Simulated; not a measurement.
# Stretching the linear Hf chain

Does stretching change the magnetism or the channel count of the linear Hf chain?

Method: DFT PBEsol, plane waves, PAW; relaxation of a chain's period, in the first sound run; inputs show where later runs differ.

## (1) The starting structure

The cell holds 1 atom: 1 Hf. Its edges and angles: a = 7.500 Å, b = 7.500 Å, c = 3.255 Å, α = 90.0°, β = 90.0°, γ = 90.0°. Vacuum lies along a and b. The structure's axis is c.

Structure file:

```cif
data_structure
_symmetry_space_group_name_H-M 'P 1'
_symmetry_Int_Tables_number 1
_cell_length_a 7.5000
_cell_length_b 7.5000
_cell_length_c 3.2550
_cell_angle_alpha 90.000
_cell_angle_beta 90.000
_cell_angle_gamma 90.000
_cell_volume 183.09
loop_
_atom_site_label
_atom_site_type_symbol
_atom_site_fract_x
_atom_site_fract_y
_atom_site_fract_z
_atom_site_occupancy
Hf1 Hf 0.50000 0.50000 0.00000 1
```

## (2) Relaxation of atoms and period

Band widths follow the bond lengths, so the chain is relaxed first. The atoms and the third cell vector are free; the box across stays fixed as vacuum. Moments are seeded so that a magnetic state can form if it lies lower. A Fermi-Dirac smearing is set since the result may be a metal. The pressure printed is a third of the stress's trace over the whole box, vacuum included; only the stress along the axis is relaxed.

input.yaml reads:

```yaml
crystal:
  lattice:
    - [7.5, 0.0, 0.0]
    - [0.0, 7.5, 0.0]
    - [0.0, 0.0, 3.255]
  atoms:
    - { symbol: Hf, position: [0.5, 0.5, 0.0], spin: 1.0 }
magnetization:
  spin_polarized: true
kpoints:
  mp_grid: { grid: [1, 1, 25] }
scf:
  occupations: { method: fermi_dirac, width: 0.05 }
hamiltonian:
  xc: pbesol
relax:
  cell: { fix: [a, b, alpha, beta, gamma] }
  max_steps: 60
```

Launch:

```bash
$ dft run input.yaml --threads 4 --pin off --max-ram 8192MiB --backend cpu --events-out ev --progress --plain --runs-dir out
```

Numbers of over 12 decimals in the logs are rounded to 6 here.

Log:

```text
Engine: dft, aarch64-unknown-linux-gnu
Pseudopotentials: kind: paw
Pseudopotential: Hf, paw, valence charge 26, recommended cutoff 420 eV (normal), Hf.paw
Functional definition: PBEsol
  exchange = pbesol_x
  correlation = pbesol_c
Crystal: 1 atoms, lattice volume = 183.094 Å³
Basis set: ecut = 420 eV, 3587 PW (Γ), exchange–correlation on 108×108×48 points (8 copies of the dense FFT grid, shifted against one another)
Bands: 18, of which v1, the nominal top of the filled ones, is band 13 counted from 1 (12 counted from 0)
Symmetry: 16 space group operations
Space group: P4/mmm (ITA 123), of the structure as read, at distance tolerance 5.7e-5 Å
Magnetic group: BNS 123.339 (UNI 999), of the structure as read, at distance tolerance 5.7e-5 Å
k-points: 13 of 25
Non-local potential: Hf, projectors of the file, l = 0: 3, l = 1: 2, l = 2: 2, l = 3: 3
PAW form: soft (Blöchl's): semilocal exchange-correlation on the pseudo side does not see the compensation charge
PAW frozen core: Hf, regenerated for the run's functional, and the local potential with it (the file was generated under x = pbe(κ = 0.804, μ = 0.219515), c = pbe(β = 0.066725))
PAW one-centre angular grid: Hf, 590 points (default); XC on 64 Gauss nodes
Initial density: superposition of atomic densities (neutral atoms: chi_scale 0, normalization atom)
Starting moments: Σ|m| = 1 μB on 1 of 1 site
Initial wavefunctions: pseudopotential atomic-orbital guess
Functional: x = pbesol(κ = 0.804, μ = 0.123457), c = pbesol(β = 0.046)
SCF iter   1: F=—  HF=-15592.723635 eV  |F-HF|=—  |Δ(HF+E_count)|=         —  Δρ=1.05e-2 (↑1.05e-2 ↓7.43e-3)  dr2=9.59e-1  dr2_m=1.14e-2  M=1.060 μB ∫|m|=1.060 μB  β_m=0.30  ethr=3.10e-3  ⟨swp⟩=4.9  Hψ=1966  notcnv=0
Mixer restart at iter 1: flushing history
preconditioner: auto → LDOS  [metal: Δε(μ)=0.041 eV  Ē_g=11.988 eV  σ=0.050 eV  W_gap=0.20  n_scr=22 (ndim 8)  ℏωp=11.6 eV  f_vac=0.642  D(μ)=4.85/eV (n_scr^D=30)]
spin=Collinear: LDOS preconditioning applied to the charge; magnetization (m = ρ↑ − ρ↓) channel mixes plain (no charge-response kernel on spin).
SCF iter   2: F=—  HF=-15592.669670 eV  |F-HF|=—  |Δ(HF+E_count)|=   5.40e-2  Δρ=6.93e-3 (↑6.93e-3 ↓5.15e-3)  dr2=4.70e-1  dr2_m=5.11e-3  M=1.097 μB ∫|m|=1.097 μB  β_m=0.59  ethr=3.10e-3  ⟨swp⟩=1.7  Hψ=705  notcnv=0
SCF iter   3: F=—  HF=-15592.596717 eV  |F-HF|=—  |Δ(HF+E_count)|=   7.30e-2  Δρ=2.54e-3 (↑2.54e-3 ↓2.50e-3)  dr2=3.00e-2  dr2_m=1.28e-3  M=1.210 μB ∫|m|=1.210 μB  β_m=0.79  ethr=1.81e-3  ⟨swp⟩=2.1  Hψ=668  notcnv=0
SCF iter   4: F=—  HF=-15592.660605 eV  |F-HF|=—  |Δ(HF+E_count)|=         —  Δρ=2.89e-3 (↑2.89e-3 ↓2.40e-3)  dr2=7.68e-3  dr2_m=9.58e-3  M=1.565 μB ∫|m|=1.565 μB  β_m=0.79  ethr=1.15e-4  ⟨swp⟩=2.2  Hψ=896  notcnv=0
Mixer restart at iter 4: flushing history
SCF iter   5: F=—  HF=-15592.681353 eV  |F-HF|=—  |Δ(HF+E_count)|=   2.07e-2  Δρ=3.30e-3 (↑3.23e-3 ↓3.30e-3)  dr2=7.06e-3  dr2_m=1.55e-2  M=1.918 μB ∫|m|=1.918 μB  β_m=0.90  ethr=2.95e-5  ⟨swp⟩=2.1  Hψ=939  notcnv=0
SCF iter   6: F=—  HF=-15592.712815 eV  |F-HF|=—  |Δ(HF+E_count)|=   3.15e-2  Δρ=3.88e-3 (↑3.88e-3 ↓3.78e-3)  dr2=1.22e-2  dr2_m=2.19e-2  M=2.319 μB ∫|m|=2.319 μB  β_m=0.33  ethr=2.72e-5  ⟨swp⟩=2.3  Hψ=978  notcnv=0
SCF iter   7: F=-15592.733847 eV  HF=-15592.731417 eV  |F-HF|=2.43e-3  |Δ(HF+E_count)|=   1.86e-2  Δρ=1.76e-3 (↑1.76e-3 ↓1.43e-3)  dr2=4.05e-3  dr2_m=3.69e-3  M=2.465 μB ∫|m|=2.465 μB  β_m=0.73  ethr=2.72e-5  ⟨swp⟩=2.0  Hψ=939  notcnv=0
SCF iter   8: F=-15592.738085 eV  HF=-15592.736578 eV  |F-HF|=1.51e-3  |Δ(HF+E_count)|=   5.16e-3  Δρ=9.08e-4 (↑9.08e-4 ↓8.69e-4)  dr2=9.20e-4  dr2_m=1.09e-3  M=2.477 μB ∫|m|=2.477 μB  β_m=0.84  ethr=1.56e-5  ⟨swp⟩=2.0  Hψ=907  notcnv=0
SCF iter   9: F=-15592.738471 eV  HF=-15592.738201 eV  |F-HF|=2.71e-4  |Δ(HF+E_count)|=   1.62e-3  Δρ=6.83e-4 (↑6.39e-4 ↓6.83e-4)  dr2=3.43e-4  dr2_m=6.36e-4  M=2.482 μB ∫|m|=2.482 μB  β_m=0.92  ethr=3.54e-6  ⟨swp⟩=2.0  Hψ=566  notcnv=0
SCF iter  10: F=-15592.738647 eV  HF=-15592.738604 eV  |F-HF|=4.31e-5  |Δ(HF+E_count)|=   4.03e-4  Δρ=1.34e-4 (↑1.34e-4 ↓1.34e-4)  dr2=1.06e-5  dr2_m=2.65e-5  M=2.490 μB ∫|m|=2.490 μB  β_m=0.96  ethr=1.32e-6  ⟨swp⟩=2.0  Hψ=835  notcnv=0
SCF iter  11: F=-15592.738654 eV  HF=-15592.738646 eV  |F-HF|=8.41e-6  |Δ(HF+E_count)|=   4.21e-5  Δρ=1.12e-4 (↑1.12e-4 ↓9.45e-5)  dr2=1.33e-5  dr2_m=1.51e-5  M=2.486 μB ∫|m|=2.486 μB  β_m=0.88  ethr=4.10e-8  ⟨swp⟩=2.0  Hψ=833  notcnv=0
SCF iter  12: F=-15592.738658 eV  HF=-15592.738654 eV  |F-HF|=4.38e-6  |Δ(HF+E_count)|=   8.19e-6  Δρ=6.10e-5 (↑6.10e-5 ↓5.47e-5)  dr2=2.42e-6  dr2_m=5.03e-6  M=2.486 μB ∫|m|=2.486 μB  β_m=0.87  ethr=4.10e-8  ⟨swp⟩=2.0  Hψ=566  notcnv=0
SCF iter  13: F=-15592.738660 eV  HF=-15592.738659 eV  |F-HF|=5.81e-7  |Δ(HF+E_count)|=   5.37e-6  Δρ=2.27e-5 (↑2.27e-5 ↓1.99e-5)  dr2=3.40e-7  dr2_m=6.81e-7  M=2.487 μB ∫|m|=2.487 μB  β_m=0.94  ethr=9.32e-9  ⟨swp⟩=2.0  Hψ=771  notcnv=0
SCF iter  14: F=-15592.738660 eV  HF=-15592.738660 eV  |F-HF|=1.05e-8  |Δ(HF+E_count)|=   8.14e-7  Δρ=3.21e-6 (↑3.21e-6 ↓2.93e-6)  dr2=4.53e-9  dr2_m=1.40e-8  M=2.487 μB ∫|m|=2.487 μB  β_m=0.97  ethr=1.31e-9  ⟨swp⟩=2.1  Hψ=832  notcnv=0
SCF iter  15: F=-15592.738660 eV  HF=-15592.738660 eV  |F-HF|=2.13e-10  |Δ(HF+E_count)|=   1.68e-8  Δρ=3.08e-7 (↑3.08e-7 ↓2.32e-7)  dr2=1.04e-10  dr2_m=8.62e-11  M=2.487 μB ∫|m|=2.487 μB  β_m=0.98  ethr=1.74e-11  ⟨swp⟩=2.0  Hψ=828  notcnv=0
SCF iter  16: F=-15592.738660 eV  HF=-15592.738660 eV  |F-HF|=1.46e-11  |Δ(HF+E_count)|=  3.04e-10  Δρ=4.59e-8 (↑4.08e-8 ↓4.59e-8)  dr2=5.65e-12  dr2_m=1.48e-12  M=2.487 μB ∫|m|=2.487 μB  ethr=1.00e-12  ⟨swp⟩=1.0  Hψ=1373  notcnv=0
at 1 of the mixer's solves, the last at iteration 6, it left a direction of its history that read negative out of its fit and stepped the other way along it
SCF 1 converged in 16 iterations: F = -15592.738660 eV  dr2 = 5.65e-12
  greatest PAW one-centre occupation: 0.999 electrons in one spin orbital (limit 2), on the Hf atom at site 0 (counted from 0), in its partial waves of l = 3
relax step   1: F+E_penalty+E_count = -15592.73866025 eV  Δ(F+E_penalty+E_count) = +0.000e0 eV  max|allowed force component| = 0.000e0 eV/Å  Δτ_max = 0.0000 Å  P = -1.347 GPa  Ω = 183.094 Å³  fix = [a, b, alpha, beta, gamma]  reactions: a -0.305, b -0.305 GPa  (16 SCF iters, dr2 threshold 1.00e-7 eV, accepted)
Crystal: 1 atoms, lattice volume = 174.168 Å³
Basis set: ecut = 420 eV, 3427 PW (Γ), exchange–correlation on 108×108×48 points (8 copies of the dense FFT grid, shifted against one another)
Initial density: handed on by an earlier stage of this run
[...]
relax step   3: F+E_penalty+E_count = -15593.16196704 eV  Δ(F+E_penalty+E_count) = -2.508e-1 eV  max|allowed force component| = 0.000e0 eV/Å  Δτ_max = 0.0000 Å  P = -1.737 GPa  Ω = 165.242 Å³  energy of the carried Pulay correction = +6.273e-4 eV  fix = [a, b, alpha, beta, gamma]  reactions: a -0.345, b -0.345 GPa  (15 SCF iters, dr2 threshold 1.00e-7 eV, accepted)
[...]
relax step   4: F+E_penalty+E_count = -15593.39422910 eV  Δ(F+E_penalty+E_count) = -2.323e-1 eV  max|allowed force component| = 0.000e0 eV/Å  Δτ_max = 0.0000 Å  P = -1.411 GPa  Ω = 156.316 Å³  energy of the carried Pulay correction = +9.577e-4 eV  fix = [a, b, alpha, beta, gamma]  reactions: a -0.351, b -0.351 GPa  (12 SCF iters, dr2 threshold 1.00e-7 eV, accepted)
[...]
relax step   5: F+E_penalty+E_count = -15593.52587152 eV  Δ(F+E_penalty+E_count) = -1.316e-1 eV  max|allowed force component| = 0.000e0 eV/Å  Δτ_max = 0.0000 Å  P = -0.669 GPa  Ω = 147.390 Å³  energy of the carried Pulay correction = +1.301e-3 eV  fix = [a, b, alpha, beta, gamma]  reactions: a -0.381, b -0.381 GPa  (28 SCF iters, dr2 threshold 1.00e-7 eV, accepted)
[...]
relax step   6: F+E_penalty+E_count = -15593.53974572 eV  Δ(F+E_penalty+E_count) = -1.387e-2 eV  max|allowed force component| = 0.000e0 eV/Å  Δτ_max = 0.0000 Å  P = -0.082 GPa  Ω = 142.537 Å³  energy of the carried Pulay correction = +1.493e-3 eV  fix = [a, b, alpha, beta, gamma]  reactions: a -0.391, b -0.391 GPa  (11 SCF iters, dr2 threshold 1.00e-7 eV, accepted)
[...]
relax step   7: F+E_penalty+E_count = -15593.54152837 eV  Δ(F+E_penalty+E_count) = -1.783e-3 eV  max|allowed force component| = 0.000e0 eV/Å  Δτ_max = 0.0000 Å  P = -0.288 GPa  Ω = 143.914 Å³  energy of the carried Pulay correction = +1.438e-3 eV  fix = [a, b, alpha, beta, gamma]  reactions: a -0.386, b -0.386 GPa  (12 SCF iters, dr2 threshold 1.00e-7 eV, accepted)
[...]
relax step   8: F+E_penalty+E_count = -15593.54160067 eV  Δ(F+E_penalty+E_count) = -7.230e-5 eV  max|allowed force component| = 0.000e0 eV/Å  Δτ_max = 0.0000 Å  P = -0.258 GPa  Ω = 143.698 Å³  energy of the carried Pulay correction = +1.447e-3 eV  fix = [a, b, alpha, beta, gamma]  reactions: a -0.387, b -0.387 GPa  (10 SCF iters, dr2 threshold 2.18e-8 eV, accepted)
Basis set: ecut = 420 eV, 2817 PW (Γ), exchange–correlation on 108×108×36 points (8 copies of the dense FFT grid, shifted against one another)
Initial wavefunctions: pseudopotential atomic-orbital guess (no wavefunctions were taken with the density)
iter 1 solved again at ethr=4.64e-8 eV; its pass at ethr=3.10e-3 eV (dr2=1.21e-5 eV) is discarded
SCF iter   1: F=—  HF=-15593.540727 eV  |F-HF|=—  |Δ(HF+E_count)|=         —  Δρ=3.31e-5 (↑3.27e-5 ↓3.31e-5)  dr2=9.22e-7  dr2_m=1.27e-9  M=0.150 μB ∫|m|=0.150 μB  β_m=0.65  ethr=4.64e-8  ⟨swp⟩=3.8  Hψ=3570  notcnv=0
preconditioner: auto → LDOS  [metal: Δε(μ)=0.081 eV  Ē_g=12.069 eV  σ=0.050 eV  W_gap=0.38  n_scr=20 (ndim 8)  ℏωp=13.1 eV  f_vac=0.663  D(μ)=2.43/eV (n_scr^D=12)]
spin=Collinear: LDOS preconditioning applied to the charge; magnetization (m = ρ↑ − ρ↓) channel mixes plain (no charge-response kernel on spin).
SCF iter   2: F=—  HF=-15593.540727 eV  |F-HF|=—  |Δ(HF+E_count)|=   1.40e-7  Δρ=1.95e-5 (↑1.95e-5 ↓1.90e-5)  dr2=1.19e-6  dr2_m=2.26e-9  M=0.150 μB ∫|m|=0.150 μB  β_m=0.38  ethr=3.55e-9  ⟨swp⟩=2.5  Hψ=823  notcnv=0
SCF iter   3: F=—  HF=-15593.540726 eV  |F-HF|=—  |Δ(HF+E_count)|=   1.22e-6  Δρ=1.14e-5 (↑1.14e-5 ↓1.14e-5)  dr2=1.51e-7  dr2_m=6.12e-10  M=0.150 μB ∫|m|=0.150 μB  β_m=0.53  ethr=3.55e-9  ⟨swp⟩=2.0  Hψ=809  notcnv=0
SCF iter   4: F=—  HF=-15593.540726 eV  |F-HF|=—  |Δ(HF+E_count)|=   2.31e-7  Δρ=2.11e-6 (↑2.11e-6 ↓1.88e-6)  dr2=4.96e-9  dr2_m=3.33e-10  M=0.150 μB ∫|m|=0.150 μB  β_m=0.76  ethr=5.81e-10  ⟨swp⟩=2.3  Hψ=791  notcnv=0
SCF iter   5: F=—  HF=-15593.540726 eV  |F-HF|=—  |Δ(HF+E_count)|=   1.14e-8  Δρ=4.19e-7 (↑4.19e-7 ↓3.09e-7)  dr2=3.93e-10  dr2_m=1.03e-10  M=0.150 μB ∫|m|=0.150 μB  β_m=0.71  ethr=1.91e-11  ⟨swp⟩=2.3  Hψ=645  notcnv=0
SCF iter   6: F=—  HF=-15593.540726 eV  |F-HF|=—  |Δ(HF+E_count)|=  4.11e-10  Δρ=2.39e-7 (↑2.39e-7 ↓2.29e-7)  dr2=6.72e-11  dr2_m=6.20e-11  M=0.150 μB ∫|m|=0.150 μB  β_m=0.86  ethr=1.51e-12  ⟨swp⟩=2.3  Hψ=616  notcnv=0
SCF iter   7: F=—  HF=-15593.540726 eV  |F-HF|=—  |Δ(HF+E_count)|=  1.64e-10  Δρ=1.33e-7 (↑1.33e-7 ↓8.94e-8)  dr2=1.62e-11  dr2_m=1.35e-11  M=0.150 μB ∫|m|=0.150 μB  β_m=0.93  ethr=1.00e-12  ⟨swp⟩=2.0  Hψ=652  notcnv=0
SCF iter   8: F=-15593.540726 eV  HF=-15593.540726 eV  |F-HF|=3.64e-12  |Δ(HF+E_count)|=  1.27e-10  Δρ=4.11e-8 (↑4.11e-8 ↓2.53e-8)  dr2=8.33e-12  dr2_m=7.43e-13  M=0.150 μB ∫|m|=0.151 μB  ethr=1.00e-12  ⟨swp⟩=6.0  Hψ=2040  notcnv=0
SCF 9 converged in 8 iterations: F = -15593.540726 eV  dr2 = 8.33e-12
relax step   9: F+E_penalty+E_count = -15593.54072612 eV  Δ(F+E_penalty+E_count) = +8.745e-4 eV  max|allowed force component| = 0.000e0 eV/Å  Δτ_max = 0.0000 Å  P = -0.260 GPa  Ω = 143.698 Å³  fix = [a, b, alpha, beta, gamma]  reactions: a -0.389, b -0.389 GPa  stress off target by 3.19e-3 GPa on what of the cell is left free  SCF on the basis re-selected at this cell (its energy is not comparable with the rows above)  (8 SCF iters)
basis re-selected at this cell: Δ(F+E_penalty+E_count) = +8.745e-4 eV, ΔP = -0.002 GPa vs the last step (what re-selecting the basis moved, of the pressure what is left beyond the Pulay correction that the steps carried, after the strain that the cell walked since its last selection, with what the two solves' SCF thresholds leave and, on support functions, any second-order correction that the steps lacked; it is no measure of the basis error at this ecutwfc). The dense FFT grid was sized anew with the basis: this SCF ran on 54×54×18 points, the steps before it on 54×54×24, so part of this shift can come from that change (see relax.cell in the input reference). [rest of the remark cut]
SCF converged after 8 iterations
Magnetization: 0.1504 μB (13.0752 up, 12.9248 down)
Absolute magnetization: 0.1515 μB (∫|ρ↑−ρ↓|, with the PAW one-centre terms)
Spin contamination: 0.0007 ħ² per cell (⟨S²⟩ above its minimum at these occupations)
Per-site moments (μB) at R_I (Å): [(0.058582, 1.053786)]
Free energy (F): -15593.540726 eV
Harris-Foulkes:  -15593.540726 eV  (|F-HF|=3.64e-12)
Internal energy: -15593.519415 eV  (E = F + TS)
E sigma→0 (E₀):  -15593.530071 eV
Entropy (-TS):   -0.021311 eV (-21.311 meV/atom)
Fermi energy:    0.348076 eV
--- Per-component energies (eV) ---
  E_band       = -482.922347
  E_kinetic    = 427.107306
  E_local      = -11870.549906  (includes V_loc(G=0)·N_el)
  E_nonlocal   = -1238.733063
  E_hartree    = 5521.924094
  E_xc         = -295.377626
  E_vxc        = -262.782650  (∫ρ·V_xc dr)
  E_paw        = -6807.523806  (= ΣΔE_a)
  E_vpaw       = 1418.188151  (= ΣTr[D̂ρ^β])
  E_aug_tail   = -0.000001  (compensation charges beyond the density's cutoff)
  E_ewald      = -1331.617505
  E_core_change = 1.251092  (= ΣΔE_core)
  E_smearing   = -0.021311  (= −TS)
  E_closure    = 0.000000  (closes the sum)
  Σ components = -15593.540726   (vs F -15593.540726, Δ=0.00e0)
--- Forces (eV/Å), atoms counted from 1 ---
  atom   1  Hf     0.00000000     0.00000000     0.00000000
  max |Σ_I F_I| component: 1.01e-28 eV/Å
--- Stress (GPa, compression-positive) ---
       -0.388525       0.000000       0.000000
        0.000000      -0.388525       0.000000
        0.000000       0.000000      -0.003194
  P = ⅓ Tr σ = -0.2601 GPa (-2.601 kbar)
--- Relaxed structure (8 steps of the walk, 8 accepted, 1 SCFs on fresh bases) ---
  F+E_penalty+E_count = -15593.54072612 eV   max|allowed force component| = 0.000e0 eV/Å   (the final SCF, on the basis selected at the relaxed cell)
  cell:  # Å, volume = 143.6980 Å³
    - [7.5, 0.0, 0.0]
    - [0.0, 7.5, 0.0]
    - [0.0, 0.0, 2.554632]
  atoms:
    - { symbol: Hf, position: [0.5, 0.5, 0.0] }
```

The job ended after 21 s (4 threads of Arm Neoverse V2, shared host; peak memory 0.47 GiB; 76 s of CPU time).

The steps of the relaxation:

```csv
step,energy less that of the first step (eV),largest force component (eV/Å),pressure (GPa),volume (Å³)
1,0.0000,0.0000,-1.35,183.09
2,-0.1725,0.0000,-1.09,174.17
3,-0.4233,0.0000,-1.74,165.24
4,-0.6556,0.0000,-1.41,156.32
5,-0.7872,0.0000,-0.67,147.39
6,-0.8011,0.0000,-0.08,142.54
7,-0.8029,0.0000,-0.29,143.91
8,-0.8029,0.0000,-0.26,143.70
9*,-0.8021,0.0000,-0.26,143.70
```

Relaxation steps marked * repeat the geometry before them on a plane-wave basis chosen anew for their cell, so energy and pressure can jump there.

```csv
cell as run,before,after,change
c (Å),3.255,2.555,-21.5 %
```

The relaxed structure:

```cif
data_structure
_symmetry_space_group_name_H-M 'P 1'
_symmetry_Int_Tables_number 1
_cell_length_a 7.5000
_cell_length_b 7.5000
_cell_length_c 2.5546
_cell_angle_alpha 90.000
_cell_angle_beta 90.000
_cell_angle_gamma 90.000
_cell_volume 143.70
loop_
_atom_site_label
_atom_site_type_symbol
_atom_site_fract_x
_atom_site_fract_y
_atom_site_fract_z
_atom_site_occupancy
Hf1 Hf 0.50000 0.50000 0.00000 1
```

This step gave:

```
energy at zero smearing    : -15593.5301 eV
total moment               : 0.1504 μB
absolute moment            : 0.1515 μB
cell length along the wire : 2.555 Å
```

The cell's length comes to 2.555 Å with an absolute moment of 0.15 μB a cell. That is -22 % against the start, more than a small adjustment.

The cell shrank by 21.5 % in its periodic edges.

(Continued in part 2 of 3.)

[Logs are printed without paths, hosts, clocks, repeated set-up lines and the standing remarks that a program may print on its own settings, such as how far it seeks lower states.]

[Hosts, paths, dates, database ids (printed as entryN), source tags and the programs' standing remarks are cut or masked in the printed files.]
